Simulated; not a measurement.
# NO on Pt(111), fcc start, 2x2 cell: photoemission fingerprints, part 4 of 5

Wanted: core-level shifts and unfolded surface bands for NO on Pt(111), fcc start, 2x2 cell.

DFT, PBE, plane-wave PAW, scalar-relativistic; PAW set soft_1 (the session's first sound run).

So far, work function, upper face (eV): step 2 (the clean face, PBE) 5.68; step 3 (relaxation, PBE) 5.98; step 4 (layer-resolved bands, DOS and potential, PBE) 5.99; step 5 (with spin–orbit coupling, PBE spin-orbit) 5.95.

### Step 6. Z+1 stand-in on atom 4

This step: DFT, PBE, plane-wave PAW, scalar-relativistic; PAW set soft_1.

System of this step: Pt15AuNO. The cell holds 18 atoms: 1 O, 1 N, 15 Pt and 1 Au. Its edges and angles: a = 5.614 Å, b = 5.614 Å, c = 24.206 Å, α = 90.0°, β = 90.0°, γ = 60.0°. It derives from Pt. Regions: ad, 2 atoms (1 O and 1 N); L1, 4 atoms (3 Pt and 1 Au); L2, 4 atoms (4 Pt); L3, 4 atoms (4 Pt); rest, 4 atoms (4 Pt). Vacuum lies along c.

An atom with a screened core hole acts much like the next element, so total energies with that element on different sites give core-level shifts.

input.yaml reads:

```yaml
crystal:
  lattice:
    - [5.6144278426, 0.0, 0.0]
    - [2.8072139213, 4.8622371394, 0.0]
    - [0.0, 0.0, 24.206241706]
  atoms:
    - { symbol: O, position: [0.166783977, 0.1666629853, 0.6996782865], spin: 1.0 }
    - { symbol: "N", position: [0.1667491073, 0.1666640351, 0.6499910839], spin: 1.0 }
    - { symbol: Pt, position: [-0.0036931222, -0.0037219905, 0.5978658938] }
    - { symbol: Au, position: [0.5075125222, -0.0037428774, 0.5978741157] }
    - { symbol: Pt, position: [-0.0037034234, 0.5074624751, 0.5978703754] }
    - { symbol: Pt, position: [0.5000261484, 0.4999995049, 0.5907246704] }
    - { symbol: Pt, position: [0.8351119115, 0.3324845628, 0.4981984436] }
    - { symbol: Pt, position: [0.332526649, 0.3324448649, 0.4982033666] }
    - { symbol: Pt, position: [0.8334363379, 0.8333327608, 0.5022216293] }
    - { symbol: Pt, position: [0.3325464359, 0.8350699515, 0.4982009097] }
    - { symbol: Pt, position: [0.166666667, 0.166666667, 0.404527092] }
    - { symbol: Pt, position: [0.666666667, 0.166666667, 0.404527092] }
    - { symbol: Pt, position: [0.166666667, 0.666666667, 0.404527092] }
    - { symbol: Pt, position: [0.666666667, 0.666666667, 0.404527092] }
    - { symbol: Pt, position: [0.0, 0.0, 0.309837442] }
    - { symbol: Pt, position: [0.5, 0.0, 0.309837442] }
    - { symbol: Pt, position: [0.0, 0.5, 0.309837442] }
    - { symbol: Pt, position: [0.5, 0.5, 0.309837442] }
magnetization:
  spin_polarized: true
kpoints:
  mp_grid: { grid: [12, 12, 1] }
scf:
  occupations: { method: fermi_dirac, width: 0.05 }
  n_extra_bands: 16
hamiltonian:
  xc: pbe
  pseudopotentials: { kind: paw, paw: { folder: soft_1 } }
output:
  forces: true
  write_potential: true
  volumetric_format: []
efield:
  axis: 3
  dipole_correction: true
```

Launch:

```console
dft run input.yaml --threads 8 --pin off --max-ram 40960MiB --backend cuda --events-out ev --progress --plain --runs-dir out
```

Numbers of over 12 decimals in the logs are rounded to 6 here.

The program printed:

```text
[...]
Crystal: 18 atoms, lattice volume = 660.798 Å³
Basis set: ecut = 420 eV, 12957 PW (Γ), exchange–correlation on 80×80×324 points (8 copies of the dense FFT grid, shifted against one another)
Bands: 166, of which v1, the nominal top of the filled ones, is band 150 counted from 1 (149 counted from 0)
Symmetry: 1 space group operations
k-points: 74 of 144 (time reversal used)
[...]
Starting moments: Σ|m| = 2 μB on 2 of 18 sites
[...]
SCF iter   1: F=—  HF=-201967.038087 eV  |F-HF|=—  |Δ(HF+E_count)|=         —  Δρ=3.12e-2 (↑3.04e-2 ↓3.12e-2)  dr2=2.85e1  dr2_m=1.32e0  M=0.069 μB ∫|m|=0.222 μB  β_m=0.31  ethr=3.10e-3  p=0.000 e·Å  D=2.87e-7 V/Å  ΔV_dip=-0.00 eV  dr2_dipole=5.16e0  V_vac-E_F(+/−)=4.67/4.67 eV  ⟨swp⟩=7.5  Hψ=97716  notcnv=0  defer=1
[...]
SCF iter   2: F=—  HF=-201965.200567 eV  |F-HF|=—  |Δ(HF+E_count)|=    1.84e0  Δρ=1.80e-2 (↑1.80e-2 ↓1.78e-2)  dr2=1.07e1  dr2_m=6.71e-1  M=0.048 μB ∫|m|=0.184 μB  β_m=0.44  ethr=3.10e-3  p=0.017 e·Å  D=4.62e-3 V/Å  ΔV_dip=-0.11 eV  dr2_dipole=2.85e0  V_vac-E_F(+/−)=4.90/5.01 eV  ⟨swp⟩=2.0  Hψ=44360  notcnv=0  defer=336
[...]
SCF 1 converged in 15 iterations: F = -201966.263934 eV  dr2 = 9.61e-9
[...]
SCF converged after 15 iterations
[...]
```

Run time: 19 s. Hardware: 1 × NVIDIA GB200 with 8 threads of Arm Neoverse V2, shared host; peak memory 1.7 GiB; 1.9 min of CPU time.

This step gave:

```yaml
free_energy: -201966.2639 eV
energy_at_zero_smearing: -201966.1539 eV
smearing_term_ts: 0.2201 eV
fermi_energy: 5.199 eV
```

No moment survives the cycle: this start ends non-magnetic.

### Step 7. Z+1 stand-in on atom 6

System of this step: Pt15AuNO. The cell holds 18 atoms: 1 O, 1 N, 15 Pt and 1 Au. Its edges and angles: a = 5.614 Å, b = 5.614 Å, c = 24.206 Å, α = 90.0°, β = 90.0°, γ = 60.0°. It derives from Pt. Regions: ad, 2 atoms (1 O and 1 N); L1, 4 atoms (3 Pt and 1 Au); L2, 4 atoms (4 Pt); L3, 4 atoms (4 Pt); rest, 4 atoms (4 Pt). Vacuum lies along c.

The same swap on atom 6.

input.yaml: that of step 6 with these lines changed.

```diff
@@ -9,5 +9,5 @@
     - { symbol: Pt, position: [-0.0036931222, -0.0037219905, 0.5978658938] }
-    - { symbol: Au, position: [0.5075125222, -0.0037428774, 0.5978741157] }
+    - { symbol: Pt, position: [0.5075125222, -0.0037428774, 0.5978741157] }
     - { symbol: Pt, position: [-0.0037034234, 0.5074624751, 0.5978703754] }
-    - { symbol: Pt, position: [0.5000261484, 0.4999995049, 0.5907246704] }
+    - { symbol: Au, position: [0.5000261484, 0.4999995049, 0.5907246704] }
     - { symbol: Pt, position: [0.8351119115, 0.3324845628, 0.4981984436] }
```

The program printed:

```text
[...]
Crystal: 18 atoms, lattice volume = 660.798 Å³
Basis set: ecut = 420 eV, 12957 PW (Γ), exchange–correlation on 80×80×324 points (8 copies of the dense FFT grid, shifted against one another)
Bands: 166, of which v1, the nominal top of the filled ones, is band 150 counted from 1 (149 counted from 0)
Symmetry: 1 space group operations
k-points: 74 of 144 (time reversal used)
[...]
Starting moments: Σ|m| = 2 μB on 2 of 18 sites
[...]
SCF iter   2: F=—  HF=-201965.573292 eV  |F-HF|=—  |Δ(HF+E_count)|=    1.59e0  Δρ=1.76e-2 (↑1.75e-2 ↓1.76e-2)  dr2=9.42e0  dr2_m=6.70e-1  M=0.051 μB ∫|m|=0.183 μB  β_m=0.44  ethr=3.10e-3  p=0.011 e·Å  D=3.10e-3 V/Å  ΔV_dip=-0.07 eV  dr2_dipole=2.58e0  V_vac-E_F(+/−)=4.94/5.02 eV  ⟨swp⟩=2.0  Hψ=44355  notcnv=0  defer=340
[...]
SCF 1 converged in 14 iterations: F = -201966.884215 eV  dr2 = 2.38e-8
[...]
SCF converged after 14 iterations
[...]
```

Elapsed: 19 s, on 1 × NVIDIA GB200 with 8 threads; peak memory 1.8 GiB.

This step gave:

- free energy: -201966.8842 eV
- energy at zero smearing: -201966.7725 eV
- smearing term TS: 0.2234 eV
- Fermi energy: 5.148 eV

### Step 8. Z+1 stand-in on atom 11

System of this step: Pt15AuNO. The cell holds 18 atoms: 1 O, 1 N, 15 Pt and 1 Au. Its edges and angles: a = 5.614 Å, b = 5.614 Å, c = 24.206 Å, α = 90.0°, β = 90.0°, γ = 60.0°. It derives from Pt. Regions: ad, 2 atoms (1 O and 1 N); L1, 4 atoms (4 Pt); L2, 4 atoms (4 Pt); L3, 4 atoms (1 Au and 3 Pt); rest, 4 atoms (4 Pt). Vacuum lies along c.

The same swap on atom 11.

input.yaml: that of step 7 with these lines changed.

```diff
@@ -11,3 +11,3 @@
     - { symbol: Pt, position: [-0.0037034234, 0.5074624751, 0.5978703754] }
-    - { symbol: Au, position: [0.5000261484, 0.4999995049, 0.5907246704] }
+    - { symbol: Pt, position: [0.5000261484, 0.4999995049, 0.5907246704] }
     - { symbol: Pt, position: [0.8351119115, 0.3324845628, 0.4981984436] }
@@ -16,3 +16,3 @@
     - { symbol: Pt, position: [0.3325464359, 0.8350699515, 0.4982009097] }
-    - { symbol: Pt, position: [0.166666667, 0.166666667, 0.404527092] }
+    - { symbol: Au, position: [0.166666667, 0.166666667, 0.404527092] }
     - { symbol: Pt, position: [0.666666667, 0.166666667, 0.404527092] }
```

The program printed:

```text
[...]
Crystal: 18 atoms, lattice volume = 660.798 Å³
Basis set: ecut = 420 eV, 12957 PW (Γ), exchange–correlation on 80×80×324 points (8 copies of the dense FFT grid, shifted against one another)
Bands: 166, of which v1, the nominal top of the filled ones, is band 150 counted from 1 (149 counted from 0)
Symmetry: 1 space group operations
k-points: 74 of 144 (time reversal used)
[...]
Starting moments: Σ|m| = 2 μB on 2 of 18 sites
[...]
SCF iter   2: F=—  HF=-201965.302579 eV  |F-HF|=—  |Δ(HF+E_count)|=    1.49e0  Δρ=1.79e-2 (↑1.79e-2 ↓1.77e-2)  dr2=9.25e0  dr2_m=6.64e-1  M=0.064 μB ∫|m|=0.185 μB  β_m=0.44  ethr=3.10e-3  p=0.012 e·Å  D=3.27e-3 V/Å  ΔV_dip=-0.08 eV  dr2_dipole=1.91e0  V_vac-E_F(+/−)=4.97/5.05 eV  ⟨swp⟩=2.0  Hψ=44354  notcnv=0  defer=338
[...]
SCF 1 converged in 15 iterations: F = -201966.463437 eV  dr2 = 6.89e-9
[...]
SCF converged after 15 iterations
[...]
```

The job ended after 22 s (1 × NVIDIA GB200 with 8 threads; peak memory 1.7 GiB).

This step gave:

```yaml
free_energy: -201966.4634 eV
energy_at_zero_smearing: -201966.3536 eV
smearing_term_ts: 0.2197 eV
fermi_energy: 5.097 eV
```

### Step 9. Shifts from the Z+1 runs

An atom with a screened core hole acts like the next element, so the difference of two such total energies is the shift between the two sites; positive is more bound. Shifts count from the last listed atom of each element.

```
atom   region  replaced by  shell meant  free energy (eV)  shift (eV)
 Pt4  layer 1           Au           4f       -201966.264       +0.20
 Pt6  layer 1           Au           4f       -201966.884       -0.42
Pt11  layer 3           Au           4f       -201966.463       +0.00
```

The stand-in's nearest image is 5.6 Å away. The method gives no absolute levels and the same shift for every shell of an atom.

### Step 10. Constant-energy maps

System of this step: Pt16NO. The cell holds 18 atoms: 1 O, 1 N and 16 Pt. Cell: a = 5.614 Å, b = 5.614 Å, c = 24.206 Å, α = 90.0°, β = 90.0°, γ = 60.0°. It derives from Pt. How the cell was made: adsorbate; added: NO; site: fcc; coverage 0.25 monolayer; cell: 2x2; on one face. Regions: ad, 2 atoms (1 O and 1 N); L1, 4 atoms (4 Pt); L2, 4 atoms (4 Pt); L3, 4 atoms (4 Pt); rest, 4 atoms (4 Pt). Vacuum lies along c.

Analysers record intensity over the zone at fixed energy, so the same weights are taken on a square grid of wave vectors.

input.yaml: that of step 8 with these lines changed.

```diff
@@ -16,3 +16,3 @@
     - { symbol: Pt, position: [0.3325464359, 0.8350699515, 0.4982009097] }
-    - { symbol: Au, position: [0.166666667, 0.166666667, 0.404527092] }
+    - { symbol: Pt, position: [0.166666667, 0.166666667, 0.404527092] }
     - { symbol: Pt, position: [0.666666667, 0.166666667, 0.404527092] }
@@ -30,3 +30,3 @@
   occupations: { method: fermi_dirac, width: 0.05 }
-  n_extra_bands: 16
+  n_extra_bands: 19
 hamiltonian:
@@ -38,2 +38,19 @@
   volumetric_format: []
+  eigenstates:
+    kpoints:
+      - [-0.4314894, 0.044549, 0.0]
+      - [-0.2883404, 0.1161236, 0.0]
+      - [-0.1451916, 0.187698, 0.0]
+      - [-0.0020426, 0.2592724, 0.0]
+      - [0.1411064, 0.330847, 0.0]
+      - [0.2842552, 0.4024214, 0.0]
+      # [... 213 more points ...]
+      - [-0.143149, -0.0715744, 0.0]
+      - [0.0, 0.0, 0.0]
+    e_range: [-3.0, 1.5]
+    unfold:
+      supercell_matrix: [[2, 0, 0], [0, 2, 0], [0, 0, 1]]
+      layers:
+        axis: 3
+        edges: [0.144591, 0.427945, 0.428045, 0.569962, 0.570062, 0.864923]
 efield:
```

The program printed:

```text
[...]
Crystal: 18 atoms, lattice volume = 660.798 Å³
Basis set: ecut = 420 eV, 12957 PW (Γ), exchange–correlation on 80×80×324 points (8 copies of the dense FFT grid, shifted against one another)
Bands: 169, of which v1, the nominal top of the filled ones, is band 150 counted from 1 (149 counted from 0)
Symmetry: 1 space group operations
k-points: 74 of 144 (time reversal used)
[...]
Starting moments: Σ|m| = 2 μB on 2 of 18 sites
[...]
SCF iter   1: F=—  HF=-201340.780021 eV  |F-HF|=—  |Δ(HF+E_count)|=         —  Δρ=3.14e-2 (↑3.03e-2 ↓3.14e-2)  dr2=2.45e1  dr2_m=1.32e0  M=0.075 μB ∫|m|=0.221 μB  β_m=0.31  ethr=3.10e-3  p=-0.000 e·Å  D=-1.43e-8 V/Å  ΔV_dip=0.00 eV  dr2_dipole=3.02e0  V_vac-E_F(+/−)=4.68/4.68 eV  ⟨swp⟩=7.4  Hψ=98291  notcnv=0  defer=86
[...]
SCF iter   2: F=—  HF=-201338.957548 eV  |F-HF|=—  |Δ(HF+E_count)|=    1.82e0  Δρ=1.78e-2 (↑1.77e-2 ↓1.78e-2)  dr2=8.16e0  dr2_m=6.72e-1  M=0.048 μB ∫|m|=0.181 μB  β_m=0.44  ethr=3.10e-3  p=0.006 e·Å  D=1.78e-3 V/Å  ΔV_dip=-0.04 eV  dr2_dipole=1.57e0  V_vac-E_F(+/−)=4.99/5.03 eV  ⟨swp⟩=2.0  Hψ=44481  notcnv=0  defer=658
[...]
SCF 1 converged in 16 iterations: F = -201340.250783 eV  dr2 = 9.07e-10
[...]
SCF converged after 16 iterations
[...]
```

The job ended after 52 s (1 × NVIDIA GB200 with 8 threads; peak memory 17 GiB).

This step gave:

```yaml
free_energy: -201340.2508 eV
energy_at_zero_smearing: -201340.1327 eV
smearing_term_ts: 0.2362 eV
fermi_energy: 5.113 eV
work_function_upper_face: 5.986 eV
work_function_lower_face: 5.687 eV
```

A(k, E = +0.00 eV), top over kx and ky. Zero: Fermi level; centre [0, 0, 0]; axes [1, 0, 0], [0, 1, 0].

Ten even steps from '_' (0.47 eV⁻¹) to '@' (2.93 eV⁻¹):
```
....--::::......::======::......::::--....
....::....____..::++@@++::..____....::....
__..::....____..--******--..____....::..__
....::....__....::++@@++::....__....::....
....----::......::==--==::......::----....
..::%%**++::::::--......--::::::++**%%::..
--==##**##====..__......__..====##**##==--
::::==**##::..................::##**==::::
....::----::..................::----::....
____....::......__..::..__......::....____
____....::..__....::..::....__..::....____
____....::......__..::..__......::....____
....::----::..................::----::....
::::==**##::..................::##**==::::
--==##**##====..__......__..====##**##==--
..::%%**++::::::--......--::::::++**%%::..
....----::......::==--==::......::----....
....::....__....::++@@++::....__....::....
__..::....____..--******--..____....::..__
....::....____..::++@@++::..____....::....
....--::::......::======::......::::--....
```
Columns: kx (Å⁻¹) from -1.60 to 1.60; rows upwards: ky (Å⁻¹) from -1.60 to 1.60.

A(k, E = -0.50 eV), top over kx and ky. Zero: Fermi level; centre [0, 0, 0]; axes [1, 0, 0], [0, 1, 0].

Ten even steps from '0' (0.88 eV⁻¹) to '9' (2.73 eV⁻¹):
```
152242221494122242251
042111112434211111240
032211125313521112230
042111112434211111240
253342221494122243352
494332225434522233494
533134541111145431335
214359410020014953412
214225210010012522422
111124011121110421111
111223000242000322111
111124011121110421111
224225210010012522412
214359410020014953412
533134541111145431335
494332225434522233494
253342221494122243352
042111112434211111240
032211125313521112230
042111112434211111240
152242221494122242251
```
Columns: kx (Å⁻¹) from -1.60 to 1.60; rows upwards: ky (Å⁻¹) from -1.60 to 1.60.

Levels are drawn here with a half width of 0.2 eV, so heights of A(k,E) don't compare between steps with other widths.

In the map at +0.00 eV the intensity peaks 1.12 Å⁻¹ from the map's centre (the map runs past the first zone), and 55 % of the points pass 30 % of that peak; the grid step of 0.16 Å⁻¹ is coarse against sharp contours.

### Step 11. Spin texture

This step: DFT, PBE, plane-wave PAW, with spin-orbit coupling; PAW set soft_1.

With spinors each state has a spin direction, which spin-resolved photoemission measures; a small grid round the zone centre shows its winding.

input.yaml reads:

```yaml
crystal:
  lattice:
    - [5.6144278426, 0.0, 0.0]
    - [2.8072139213, 4.8622371394, 0.0]
    - [0.0, 0.0, 24.206241706]
  atoms:
    - { symbol: O, position: [0.166783977, 0.1666629853, 0.6996782865], spin: 1.0, spin_axis: [0, 0, 1] }
    - { symbol: "N", position: [0.1667491073, 0.1666640351, 0.6499910839], spin: 1.0, spin_axis: [0, 0, 1] }
    - { symbol: Pt, position: [-0.0036931222, -0.0037219905, 0.5978658938] }
    - { symbol: Pt, position: [0.5075125222, -0.0037428774, 0.5978741157] }
    - { symbol: Pt, position: [-0.0037034234, 0.5074624751, 0.5978703754] }
    - { symbol: Pt, position: [0.5000261484, 0.4999995049, 0.5907246704] }
    - { symbol: Pt, position: [0.8351119115, 0.3324845628, 0.4981984436] }
    - { symbol: Pt, position: [0.332526649, 0.3324448649, 0.4982033666] }
    - { symbol: Pt, position: [0.8334363379, 0.8333327608, 0.5022216293] }
    - { symbol: Pt, position: [0.3325464359, 0.8350699515, 0.4982009097] }
    - { symbol: Pt, position: [0.166666667, 0.166666667, 0.404527092] }
    - { symbol: Pt, position: [0.666666667, 0.166666667, 0.404527092] }
    - { symbol: Pt, position: [0.166666667, 0.666666667, 0.404527092] }
    - { symbol: Pt, position: [0.666666667, 0.666666667, 0.404527092] }
    - { symbol: Pt, position: [0.0, 0.0, 0.309837442] }
    - { symbol: Pt, position: [0.5, 0.0, 0.309837442] }
    - { symbol: Pt, position: [0.0, 0.5, 0.309837442] }
    - { symbol: Pt, position: [0.5, 0.5, 0.309837442] }
magnetization:
  noncollinear: true
  spin_orbit: true
kpoints:
  mp_grid: { grid: [12, 12, 1] }
  band_path:
    path:
      - [-0.223391, -0.3051578, 0.0]
      - [-0.1675432, -0.2772339, 0.0]
      - [-0.1116955, -0.24931, 0.0]
      - [-0.0558477, -0.2213861, 0.0]
      - [0.0, -0.1934623, 0.0]
      - [0.0558477, -0.1655384, 0.0]
      # [... 73 more points ...]
      - [0.1675432, 0.2772339, 0.0]
      - [0.223391, 0.3051578, 0.0]
    npoints: 1
scf:
  occupations: { method: fermi_dirac, width: 0.05 }
  n_extra_bands: 38
hamiltonian:
  xc: pbe
  pseudopotentials: { kind: paw_fr, paw: { folder: soft_1 } }
output:
  forces: true
  write_potential: true
  volumetric_format: []
  fatbands: true
efield:
  axis: 3
  dipole_correction: true
```

The program printed:

```text
[...]
Crystal: 18 atoms, lattice volume = 660.798 Å³
Basis set: ecut = 420 eV, 12957 PW (Γ), exchange–correlation on 80×80×324 points (8 copies of the dense FFT grid, shifted against one another)
Bands: 337, of which v1, the nominal top of the filled ones, is band 299 counted from 1 (298 counted from 0)
Symmetry: 1 space group operations
k-points: 144
Projection manifold: j_resolved (fully-relativistic pseudo-atomic orbitals)
[...]
Starting moments: Σ|m| = 2 μB on 2 of 18 sites
[...]
SCF iter   1: F=—  HF=-201902.787255 eV  |F-HF|=—  |Δ(HF+E_count)|=         —  Δρ=6.99e-2  dr2=4.39e1  dr2_m=1.11e0  ethr=3.10e-3  |M|=1.72e-1 ∫|m|=5.76e-1 μB  |m|>n=1.5e-1 m-floor=1.5e-1 τ_xc=0.0e0 mc-row=1.5e-1  β_m=0.30  p=-0.000 e·Å  D=-1.14e-8 V/Å  ΔV_dip=0.00 eV  dr2_dipole=2.08e-1  V_vac-E_F(+/−)=4.59/4.59 eV  ⟨swp⟩=8.0  Hψ=306111  notcnv=0  defer=712
[...]
SCF 1 converged in 34 iterations: F = -201895.210845 eV  dr2 = 3.90e-9
[...]
SCF converged after 34 iterations
[...]
```

It took 2.1 min on 1 × NVIDIA GB200 with 8 threads; peak memory 18 GiB.

This step gave:

```
free energy               : -201895.2108 eV
energy at zero smearing   : -201895.1095 eV
smearing term TS          : 0.2026 eV
Fermi energy              : 5.190 eV
work function, upper face : 5.951 eV
work function, lower face : 5.635 eV
```

(Continued in part 5 of 5.)

[Logs are printed without paths, hosts, clocks, repeated set-up lines and the standing remarks that a program may print on its own settings, such as how far it seeks lower states.]

[Hosts, paths, dates, database ids (printed as entryN), source tags and the programs' standing remarks are cut or masked in the printed files.]

[Maps of the electrostatic potential energy from the program leave out the sawtooth potential of an applied field or a dipole correction, so their vacuum need not be flat; work functions include it.]
